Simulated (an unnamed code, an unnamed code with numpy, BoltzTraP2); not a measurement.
# KLiBr2 (invented, CuAu-ordered zincblende type): Seebeck coefficient, 300 K against p-type doping, fitted and tested on a withheld row

System: KLiBr2 (invented, CuAu-ordered zincblende type), 1 Li, 1 K and 2 Br in the cell, space group P-4m2. Cell as run: a = 4.598, b = 4.598, c = 6.898 Å, angles 90.0, 90.0, 90.0°, 4 atoms. From the study “KLiBr2 (invented, CuAu-ordered zincblende type): band edges, effective masses and transport”.

Method: DFT PBE, scalar-relativistic, plane waves, PAW (unnamed code). Settings shared by all rows: cutoff 420 eV. Semilocal functionals usually give gaps that are too small, and light masses that are too light along with them. Spin–orbit coupling is left out, which can shift and split bands of the heavier elements. The structure was built on a prototype and is not known to exist; its stability against other structures was not tested.

Boltzmann transport in rigid bands with a constant relaxation time, without phonon drag. Mean of the diagonal.

Results; the value marked ? is withheld:

```
p-type doping (cm⁻³)  Seebeck coefficient, 300 K (μV/K)
            1.000e17                             1049.8
            1.000e18                              851.4
            3.000e18                              756.8
            1.000e19                              653.0
            3.000e19                              558.5
            1.000e20                              455.1
            3.000e20                              361.5
            1.000e21                                  ?
```

Choose a law, fit it, and give the withheld Seebeck coefficient, 300 K (p-type doping = 1.000e21 cm⁻³).

**Law.** For a non-degenerate semiconductor the Seebeck coefficient moves by (k/e) ln 10 = 198 μV/K for each decade of carriers, a straight line in log10 n. Only rows with |S| over 200 μV/K (a picked bound, near the onset of degeneracy) and past any maximum of |S| are used. In symbols, S = c0 + c1 log10 n, with Seebeck coefficient, 300 K in μV/K.

**Fit.** Least squares on 7 rows: the means are 18.9187 for log10 n and 669.443 for the value; the sums about the means are Sxx = 8.63634 and Sxy = -1710.45. So c1 = Sxy/Sxx = -198.053 and c0 = 669.443 − c1 × 18.9187 = 4416.35.

```
p-type doping (cm⁻³)  log10 n  computed      fit  computed − fit
            1.000e17       17    1049.8  1049.45            0.35
            1.000e18       18     851.4   851.40            0.00
            3.000e18   18.477     756.8   756.92           -0.12
            1.000e19       19     653.0   653.34           -0.34
            3.000e19   19.477     558.5   558.87           -0.37
            1.000e20       20     455.1   455.29           -0.19
            3.000e20   20.477     361.5   360.82            0.68
```

The slope is -198 μV/K a decade, 100 % of the non-degenerate 198.

**Prediction.** At p-type doping = 1.000e21 cm⁻³, log10 n = 21, so the law predicts 257.24 μV/K. The computed value is 260.9 μV/K, 3.66 above the prediction (1.4 % of it). The row lies beyond the fitted rows, so this is an extrapolation. The miss is 10 times the rms residual of the fit, 0.36.

Wall times in the study that this comes from, which may hold more runs than are used here (unnamed code, PBE, KLiBr2, 4 atoms, cutoff 420 eV), all on 2 threads of AMD EPYC 7R43 (Zen 3), shared host:

| run | k-mesh | dense mesh | runs | wall time |
| --- | --- | --- | --- | --- |
| SCF | 4×4×4 | – | 1 | 2.4 s |
| cell relaxation | 4×4×4 | – | 1 | 14 s |
| cell relaxation | 6×6×4 | – | 2 | 16 to 27 s each |
| SCF, dense-mesh levels and bands, from a saved state | 6×6×4 | 12×12×8 | 1 | 29 s |
| SCF and states at listed k-points, from a saved state | 6×6×4 | – | 2 | 6.7 to 28 s each |

[Launcher and loader lines and one remark on files are left out of these logs.]

[Logs are printed without paths, hosts, clocks, repeated set-up lines and the standing remarks that a program may print on its own settings, such as how far it seeks lower states.]

[Hosts, paths, dates, database ids (printed as entryN), source tags and the programs' standing remarks are cut or masked in the printed files.]
